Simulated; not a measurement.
Records of electronic-structure calculations.

### SiTe (built on the sites of a database entry of SnTe): the cell at rest

The structure is cubic, space group F-43m (No. 216). Conventional cell: a = 6.378 Å, b = 6.378 Å, c = 6.378 Å, α = 90.00°, β = 90.00°, γ = 90.00°. Si has 4 Te at 2.76 Å nearest. Te has 4 Si at 2.76 Å nearest. Farther neighbours and most contacts between anions are not listed.

```yaml
method: DFT LDA, scalar-relativistic, plane waves, norm-conserving pseudopotentials
program: unnamed code
settings_of_one_run: cutoff 1120 eV, 10×10×10 k-mesh, Methfessel-Paxton occupations, smearing width 0.15 eV
cost: 4 runs, 57 s in all on 4 threads of Arm Neoverse V1, shared host (the runs of this entry)
notes: The structure was built from a prototype and need not be the compound’s stable phase. Spin-orbit coupling is left out, which can matter for the heavy elements here. The starting cell was built on a prototype and not taken from a measurement, so the phase need not exist.
space_group_after_relaxation_within_0p01_a: F-43m
lattice_constant_a: 6.378 Å
lattice_constant_b: 6.378 Å
lattice_constant_c: 6.378 Å
volume_per_atom: 32.4 Å³
```

The forces vanish by symmetry and the pressure is 0.003 GPa, within the tolerances set. The cell now holds 32.43 Å³/atom. The relaxation keeps the symmetry of its start, so it says nothing on stability against lower symmetry.

[Logs are printed without paths, hosts, clocks, repeated set-up lines and the standing remarks that a program may print on its own settings, such as how far it seeks lower states.]

[Hosts, paths, dates, database ids (printed as entryN), source tags and the programs' standing remarks are cut or masked in the printed files.]
